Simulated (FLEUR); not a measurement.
**1 ML Cr on Au(111), fcc site, 2 substrate layers: anisotropy, exchange couplings and Dzyaloshinskii–Moriya interaction by force theorems**

Aim: the anisotropy, exchange couplings and Dzyaloshinskii–Moriya interaction of 1 ML Cr on Au(111), fcc site, 2 substrate layers from single passes in the potential of one collinear state.

Method: LDA (VWN); all-electron FLAPW film, Dirac cores, scalar-relativistic bands, in FLEUR MaX-R8.1.

## 1. The structure

The cell holds 3 atoms: 2 Au and 1 Cr. Cell: a = 2.878 Å, b = 2.878 Å, c = 18.502 Å, α = 90.0°, β = 90.0°, γ = 120.0°. Pseudomorphic film on a typed substrate lattice, hard-sphere layer spacings, unrelaxed. Vacuum lies along c.

## 2. The magnetic state

The force theorems are single passes in this state's potential, so it has to be converged first.

No symmetry is used, so that later steps may turn the spins freely; k and −k are joined. FLEUR takes the sheet as a true film: the images along c are dropped, heights are typed in bohr, and the vacuum on both sides is semi-infinite. inpgen writes inp.xml from crystal.txt; cutoffs, mixing, functional, smearing and local orbitals are then set in the file. The k list scf (kpts.xml, not shown) is a Γ-centred 12×12×1 mesh; where the ranks do not divide the number of points, some are split in two of half the weight.

Input file inp.xml:

```
<?xml version="1.0" encoding="UTF-8" standalone="no"?>
<fleurInput fleurInputVersion="0.39">
   <comment>
      CrAu2
   </comment>
   <calculationSetup>
      <cutoffs Kmax="3.6" Gmax="10.8" GmaxXC="10.8" numbands="0"/>
      <scfLoop itmax="120" minDistance="0.00002" maxIterBroyd="15" imix="Anderson" alpha="0.03" precondParam="0.0" spinf="2.0" sdNocoIR="T"/>
      <coreElectrons ctail="F" frcor="F" kcrel="0" coretail_lmax="0"/>
      <xcFunctional name="vwn" relativisticCorrections="F"/>
      <magnetism jspins="2" l_noco="F" l_ss="F">
         <qss>0.0 0.0 0.0</qss>
         <mtNocoParams l_mperp="F" l_mtNocoPot="F" l_relaxSQA="F" mag_mixing_scheme="0" mix_RelaxWeightOffD="1.0" l_constrained="F" mix_constr="1.0"/>
         <sourceFreeMag l_sourceFree="F" l_scaleMag="F" mag_scale="1.0"/>
      </magnetism>
      <soc l_soc="F" theta="0.0" phi="0.0" spav="F"/>
      <expertModes spex="0" secvar="F"/>
      <geometryOptimization l_f="F" forcealpha="1.0" forcemix="BFGS" epsdisp="0.00001" epsforce="0.00001"/>
      <ldaU l_linMix="F" mixParam="0.05" spinf="1.0"/>
   </calculationSetup>
   <cell>
      <bzIntegration valenceElectrons="48.0" mode="hist" fermiSmearingEnergy="0.00110248">
         <kPointListSelection listName="scf"/>
         <xi:include xmlns:xi="http://www.w3.org/2001/XInclude" href="kpts.xml"> </xi:include>
      </bzIntegration>
      <xi:include xmlns:xi="http://www.w3.org/2001/XInclude" href="sym.xml"> </xi:include>
      <filmLattice scale="1.0" dVac="14.19" dTilda="16.69">
         <bravaisMatrixFilm>
            <row-1>    5.4384898823775831    -0.0000004318780085</row-1>
            <row-2>   -2.7192445671741967     4.7098706122907270</row-2>
         </bravaisMatrixFilm>
         <vacuumEnergyParameters vacuum="1" spinUp="-.25" spinDown="-.25"/>
         <vacuumEnergyParameters vacuum="2" spinUp="-.25" spinDown="-.25"/>
      </filmLattice>
   </cell>
   <atomSpecies>
      <species name="Gold (Au)" element="Au" atomicNumber="79">
         <mtSphere radius="2.44" gridPoints="807" logIncrement="0.017"/>
         <atomicCutoffs lmax="10" lnonsphr="8"/>
         <electronConfig flipSpins="F">
            <coreConfig>(1s1/2) (2s1/2) (2p1/2) (2p3/2) (3s1/2) (3p1/2) (3p3/2) (4s1/2) (3d3/2) (3d5/2) (4p1/2) (4p3/2) (5s1/2) (4d3/2) (4d5/2) (4f5/2) (4f7/2)</coreConfig>
            <valenceConfig>(5p1/2) (5p3/2) (6s1/2) (5d3/2) (5d5/2)</valenceConfig>
            <stateOccupation state="(6s1/2)" spinUp="0.500000" spinDown="0.500000"/>
         </electronConfig>
         <energyParameters s="6" p="6" d="5" f="5"/>
         <lo type="SCLO" l="1" n="5" eDeriv="0"/>
      </species>
      <species name="Chromium (2.501" element="Cr" atomicNumber="24">
         <mtSphere radius="2.44" gridPoints="807" logIncrement="0.015"/>
         <atomicCutoffs lmax="10" lnonsphr="8"/>
         <electronConfig flipSpins="F">
            <coreConfig>(1s1/2) (2s1/2) (2p1/2) (2p3/2)</coreConfig>
            <valenceConfig>(3s1/2) (3p1/2) (3p3/2) (4s1/2) (3d3/2) (3d5/2)</valenceConfig>
            <stateOccupation state="(4s1/2)" spinUp="0.5" spinDown="0.5"/>
            <stateOccupation state="(3d3/2)" spinUp="1.0" spinDown="1.0"/>
            <stateOccupation state="(3d5/2)" spinUp="2.7505" spinDown="0.2495"/>
         </electronConfig>
         <energyParameters s="4" p="4" d="3" f="4"/>
         <lo type="SCLO" l="0" n="3" eDeriv="0"/>
         <lo type="SCLO" l="1" n="3" eDeriv="0"/>
      </species>
   </atomSpecies>
   <atomGroups>
      <atomGroup species="Gold (Au)">
         <filmPos label="                   1">.0000000000 .0000000000 -4.2537924843</filmPos>
         <force calculate="T" relaxXYZ="TTT"/>
         <nocoParams  alpha="0.0" beta="0.0"/>
      </atomGroup>
      <atomGroup species="Gold (Au)">
         <filmPos label="                   2">-1.000/3.000 1.000/3.000 .1867412908</filmPos>
         <force calculate="T" relaxXYZ="TTT"/>
         <nocoParams  alpha="0.0" beta="0.0"/>
      </atomGroup>
      <atomGroup species="Chromium (2.501">
         <filmPos label="                   3">1.000/3.000 -1.000/3.000 4.2537924843</filmPos>
         <force calculate="T" relaxXYZ="TTT"/>
         <nocoParams  alpha="0.0" beta="0.0"/>
      </atomGroup>
   </atomGroups>
   <output dos="F" band="F" slice="F">
      <bandDOS minEnergy="-.5*Htr" maxEnergy="0.5*Htr" sigma="0.015" storeEVData="T"/>
      <plotting iplot="0" polar="F">
         <plot TwoD="T" vec1="  1.0  0.0  0.0" vec2="  0.0  1.0  0.0" vec3="  0.0  0.0  1.0" zero="  0.0  0.0 -0.5" file="plot"/>
      </plotting>
      <moessbauerParams electricFieldGradient="F" isomerShift="F" coreHyperfine="F" valenceHyperfine="F"/>
   </output>
</fleurInput>
```

Input file crystal.txt:

```
CrAu2
&input film=T cartesian=F /
2.87792490752  -0.00000022854  0.00000000000
-1.43896225584  2.49235619436  0.00000000000
0.00000000000  0.00000000000  1.00000000000
1.8897261246
1.0 1.0 1.0

3
79 0.00000000000  0.00000000000  -4.25379248435
79 0.66666666667  0.33333333333  0.18674129077
24 0.33333333333  0.66666666667  4.25379248435 : 2.501

&kpt div1=12 div2=12 div3=1 gamma=T /
```

Command:

```sh
$ OMP_NUM_THREADS=1 inpgen -f crystal.txt -nosym -noco > inpgen.log  # inp.xml is then edited as shown
$ OMP_NUM_THREADS=1 mpirun -n 4 fleur_MPI > fleur.log
```

What it wrote:

```text
Welcome to FLEUR        (www.flapw.de)
      MaX-Release 8.1          (www.max-centre.eu)

 ========== k-point set info ==========
 Selected k-point list: scf
 k-point list type: mesh
 0 x 0 x 0
 Number of k points: 76

 ------------Calculation Setup---------------------------
 Number of MPI-tasks      :            4
 Number of PE/node        :            4
 Number of OMP-threads    :            1
 k-points in parallel     :            4
 pe's per k-point         :            1
 No of k-point loops      :           19
 Eigenvalue solver        :       lapack
 Number of basis functions:          365
 Approximate size of matrices (H+S) per k-point:         0.004 GB
 --------------------------------------------------------
 Iteration:     1   Distance:      21.45836589 me/bohr^3
 Iteration:     2   Distance:      19.87442067 me/bohr^3
 Iteration:     3   Distance:      11.76128996 me/bohr^3
 Iteration:     4   Distance:      10.02848618 me/bohr^3
 Iteration:     5   Distance:       7.38277599 me/bohr^3
 Iteration:     6   Distance:       5.88036131 me/bohr^3
 Iteration:     7   Distance:       5.43277369 me/bohr^3
 Iteration:     8   Distance:       3.76737915 me/bohr^3
 Iteration:     9   Distance:       3.69061335 me/bohr^3
 Iteration:    10   Distance:       3.42772717 me/bohr^3
[... 28 iterations left out ...]
 Iteration:    39   Distance:       0.00082851 me/bohr^3
 Iteration:    40   Distance:       0.00078901 me/bohr^3
 Iteration:    41   Distance:       0.00032400 me/bohr^3
 Iteration:    42   Distance:       0.00011789 me/bohr^3
 Iteration:    43   Distance:       0.00005732 me/bohr^3
 Iteration:    44   Distance:       0.00005765 me/bohr^3
 Iteration:    45   Distance:       0.00005528 me/bohr^3
 Iteration:    46   Distance:       0.00004409 me/bohr^3
 Iteration:    47   Distance:       0.00002065 me/bohr^3
 Iteration:    48   Distance:       0.00000988 me/bohr^3

 ********************************************************************
 Run finished successfully
 Stop message:
   all done
 ********************************************************************

--- out.xml (last complete iteration) ---
<iteration numberForCurrentRun="   48" overallNumber="   48">
         [... left out ...]
         <bandgap value="0.0000000020" units="eV"/>
         <sumValenceSingleParticleEnergies value="-51.3180625895" units="Htr"/>
         <FermiEnergy value="-0.1710582042" units="Htr"/>
         <valenceDensity>
            <mtCharges spin="1">
               <mtCharge atomType="1" total="7.6022845" s="0.2435118" p="3.0978624" d="4.2472409" f="0.0107020"/>
               <mtCharge atomType="2" total="7.6992212" s="0.2504664" p="3.1473987" d="4.2793508" f="0.0175392"/>
               <mtCharge atomType="3" total="8.0404006" s="1.1779462" p="3.1417901" d="3.7061986" f="0.0110904"/>
            </mtCharges>
            <mtCharges spin="2">
               <mtCharge atomType="1" total="7.6140152" s="0.2489858" p="3.0990528" d="4.2523594" f="0.0106861"/>
               <mtCharge atomType="2" total="7.6146067" s="0.2677836" p="3.1430776" d="4.1875318" f="0.0129498"/>
               <mtCharge atomType="3" total="4.6325842" s="1.1564534" p="3.0750557" d="0.3922808" f="0.0065707"/>
            </mtCharges>
            <spinDependentCharge spin="1" total="25.9476940" interstitial="2.4670627" mtSpheres="23.3419062" vacuum1="0.0859517" vacuum2="0.0527733"/>
            <spinDependentCharge spin="2" total="22.0523063" interstitial="2.1053003" mtSpheres="19.8612061" vacuum1="0.0310618" vacuum2="0.0547382"/>
            <totalCharge value="48.0000002948"/>
         </valenceDensity>
         [... left out ...]
         <allElectronCharges>
            <spinDependentCharge spin="1" total="92.9476940" interstitial="2.4679548" mtSpheres="90.3410141" vacuum1="0.0859517" vacuum2="0.0527733"/>
            <spinDependentCharge spin="2" total="89.0523063" interstitial="2.1061925" mtSpheres="86.8603139" vacuum1="0.0310618" vacuum2="0.0547382"/>
            <totalCharge value="182.0000003074"/>
         </allElectronCharges>
         <magneticMomentsInMTSpheres units="muBohr">
            <globalMagMoment atomType="1" vec="0.00000   0.00000  -0.01173"/>
            <localMagMoment atomType="1" vec="0.00000   0.00000  -0.01173"/>
            <globalMagMoment atomType="2" vec="0.00000   0.00000   0.08461"/>
            <localMagMoment atomType="2" vec="0.00000   0.00000   0.08461"/>
            <globalMagMoment atomType="3" vec="0.00000   0.00000   3.40782"/>
            <localMagMoment atomType="3" vec="0.00000   0.00000   3.40782"/>
         </magneticMomentsInMTSpheres>
         <moessbauerParams unitsHFF="kG" unitsIS="e/bohr^3" unitsEFG="Htr/bohr^2">
         </moessbauerParams>
         <totalEnergy value="   -39123.6697024453" units="Htr">
            <sumOfEigenvalues value="   -24114.8670261710">
               <coreElectrons value="-24063.5489635815"/>
               <valenceElectrons value="-51.3180625895"/>
            </sumOfEigenvalues>
            <densityCoulombPotentialIntegral value="-67911.3628823746"/>
            <densityEffectivePotentialIntegral value="-68915.6405757498"/>
            <chargeDenXCDenIntegral value="-756.6261504651"/>
            <FockExchangeEnergyValence value="0.0000000000"/>
            <FockExchangeEnergyCore value="0.0000000000"/>
            <atomTypeDependentContributions atomType="1">
               <electronNucleiInteractionDifferentMTs value="23957.8192144990"/>
               <MadelungTerm value="-22.4022753451"/>
            </atomTypeDependentContributions>
            <atomTypeDependentContributions atomType="2">
               <electronNucleiInteractionDifferentMTs value="23959.5209083007"/>
               <MadelungTerm value="-19.8701719439"/>
            </atomTypeDependentContributions>
            <atomTypeDependentContributions atomType="3">
               <electronNucleiInteractionDifferentMTs value="1248.1812532211"/>
               <MadelungTerm value="-4.3418370619"/>
            </atomTypeDependentContributions>
            <tkbTimesEntropy value="0.0002884333"/>
            <freeEnergy value="-39123.6699908786"/>
            <extrapolationTo0K value="-39123.6698466620"/>
         </totalEnergy>
         <densityConvergence units="me/bohr^3">
            <chargeDensity spin="1" distance="0.0000072584"/>
            <chargeDensity spin="2" distance="0.0000054517"/>
            <overallChargeDensity distance="0.0000098753"/>
            <spinDensity distance="0.0000082031"/>
         </densityConvergence>
      </iteration>
```

Elapsed: 5.2 min, on 4 MPI ranks of Arm Neoverse V1, shared host; peak memory 0.94 GiB; 21 min of CPU time.

Spin moment in the muffin-tin sphere by atom:

```tsv
atom	spin moment in the muffin-tin sphere (μB)
Au1	-0.01
Au2	0.08
Cr3	3.41
```

Read from the output:

| Property | Result |
| --- | --- |
| free energy | -1064609.2955 eV |
| program's band gap on this mesh (in a metal only a level spacing) | 2.00e-9 eV |
| magnetization | 3.895 μB |
| final state | ferromagnetic |

After 48 cycles the largest moment stands at 3.41 μB.

## 3. Anisotropy by the force theorem, rung 1

Anisotropy is a small difference, so it is taken from sums over occupied states at a frozen potential, where most errors cancel.

One pass with spin–orbit coupling for each direction, from the saved density. The k list mae (kpts.xml, not shown) is a Γ-centred 16×16×1 mesh.

Changes to inp.xml since step 2:

```diff
@@ -6,4 +6,4 @@
    <calculationSetup>
-      <cutoffs Kmax="3.6" Gmax="10.8" GmaxXC="10.8" numbands="0"/>
-      <scfLoop itmax="120" minDistance="0.00002" maxIterBroyd="15" imix="Anderson" alpha="0.03" precondParam="0.0" spinf="2.0" sdNocoIR="T"/>
+      <cutoffs Kmax="3.6" Gmax="10.8" GmaxXC="10.8" numbands="72"/>
+      <scfLoop itmax="1" minDistance="0.00002" maxIterBroyd="15" imix="Anderson" alpha="0.03" precondParam="0.0" spinf="2.0" sdNocoIR="T"/>
       <coreElectrons ctail="F" frcor="F" kcrel="0" coretail_lmax="0"/>
@@ -15,3 +15,3 @@
       </magnetism>
-      <soc l_soc="F" theta="0.0" phi="0.0" spav="F"/>
+      <soc l_soc="T" theta="0.0" phi="0.0" spav="F"/>
       <expertModes spex="0" secvar="F"/>
@@ -22,3 +22,3 @@
       <bzIntegration valenceElectrons="48.0" mode="hist" fermiSmearingEnergy="0.00110248">
-         <kPointListSelection listName="scf"/>
+         <kPointListSelection listName="mae"/>
          <xi:include xmlns:xi="http://www.w3.org/2001/XInclude" href="kpts.xml"> </xi:include>
@@ -86,2 +86,5 @@
    </output>
+   <forceTheorem>
+      <MAE theta="0.0 1.5707963 1.5707963" phi="0.0 0.0 1.5707963"/>
+   </forceTheorem>
 </fleurInput>
```

Command:

```sh
$ OMP_NUM_THREADS=1 mpirun -n 4 fleur_MPI -warn_only > fleur.log
```

What it wrote:

```text
[banner, memory and clock lines left out]
Welcome to FLEUR        (www.flapw.de)
      MaX-Release 8.1          (www.max-centre.eu)
 numbands is too small. Setting parameter to default value.
 changed numbands (input%neig) to           74
 numbands is too small. Setting parameter to default value.
 changed numbands (input%neig) to           74
 numbands is too small. Setting parameter to default value.
 changed numbands (input%neig) to           74
 numbands is too small. Setting parameter to default value.
 changed numbands (input%neig) to           74

 ========== k-point set info ==========
 Selected k-point list: mae
 k-point list type: mesh
 0 x 0 x 0
 Number of k points: 256

 [... set-up left out ...]
 ********************************************************************
 Run finished successfully
 Stop message:
   Forcetheorem MAE
 ********************************************************************

--- out.xml (force theorem) ---
<Forcetheorem_MAE Angles="3" units="Htr">
            <Angle theta="0.0000000" phi="0.0000000" ev-sum="-51.386590957"/>
            <Angle theta="1.5707963" phi="0.0000000" ev-sum="-51.386633627"/>
            <Angle theta="1.5707963" phi="1.5707963" ev-sum="-51.386633322"/>
         </Forcetheorem_MAE>
```

Elapsed: 57 s, on 4 MPI ranks; peak memory 0.87 GiB; 3.8 min of CPU time.

Anisotropy energies, by row:

```tsv
axis	x	y	z	band energy less the first axis' (meV a cell)
z	0	0	1	0
x	1	0	0	-1.161
y	0	1	0	-1.153
```

Shape anisotropy is not in these numbers.

## 4. Anisotropy by the force theorem, rung 2

A second rung shows how far the first can be trusted.

The k list mae (kpts.xml, not shown) is a Γ-centred 26×26×1 mesh.

Changes to inp.xml since step 3:

```diff
@@ -6,3 +6,3 @@
    <calculationSetup>
-      <cutoffs Kmax="3.6" Gmax="10.8" GmaxXC="10.8" numbands="72"/>
+      <cutoffs Kmax="3.6" Gmax="10.8" GmaxXC="10.8" numbands="132"/>
       <scfLoop itmax="1" minDistance="0.00002" maxIterBroyd="15" imix="Anderson" alpha="0.03" precondParam="0.0" spinf="2.0" sdNocoIR="T"/>
```

What it wrote:

```text
[banner, memory and clock lines left out]
Welcome to FLEUR        (www.flapw.de)
      MaX-Release 8.1          (www.max-centre.eu)

 ========== k-point set info ==========
 Selected k-point list: mae
 k-point list type: mesh
 0 x 0 x 0
 Number of k points: 676

 [... set-up left out ...]
 ********************************************************************
 Run finished successfully
 Stop message:
   Forcetheorem MAE
 ********************************************************************

--- out.xml (force theorem) ---
<Forcetheorem_MAE Angles="3" units="Htr">
            <Angle theta="0.0000000" phi="0.0000000" ev-sum="-51.409518330"/>
            <Angle theta="1.5707963" phi="0.0000000" ev-sum="-51.409519587"/>
            <Angle theta="1.5707963" phi="1.5707963" ev-sum="-51.409517823"/>
         </Forcetheorem_MAE>
```

Elapsed: 4.3 min, on 4 MPI ranks; peak memory 2.5 GiB; 17 min of CPU time.

Anisotropy energies, by row:

```tsv
axis	x	y	z	band energy less the first axis' (meV a cell)
z	0	0	1	0
x	1	0	0	-0.0342
y	0	1	0	0.0138
```

[end of part 1 of 3]

[Logs and program files are shortened in this print: banners, set-up blocks, solver, clock and traceback lines can be left out without a mark of their own.]

[Logs are printed without paths, hosts, clocks, repeated set-up lines and the standing remarks that a program may print on its own settings, such as how far it seeks lower states.]

[Hosts, paths, dates, database ids (printed as entryN), source tags and the programs' standing remarks are cut or masked in the printed files.]

[Where a cell is said to come from a database of computed structures, the database is the Materials Project.]
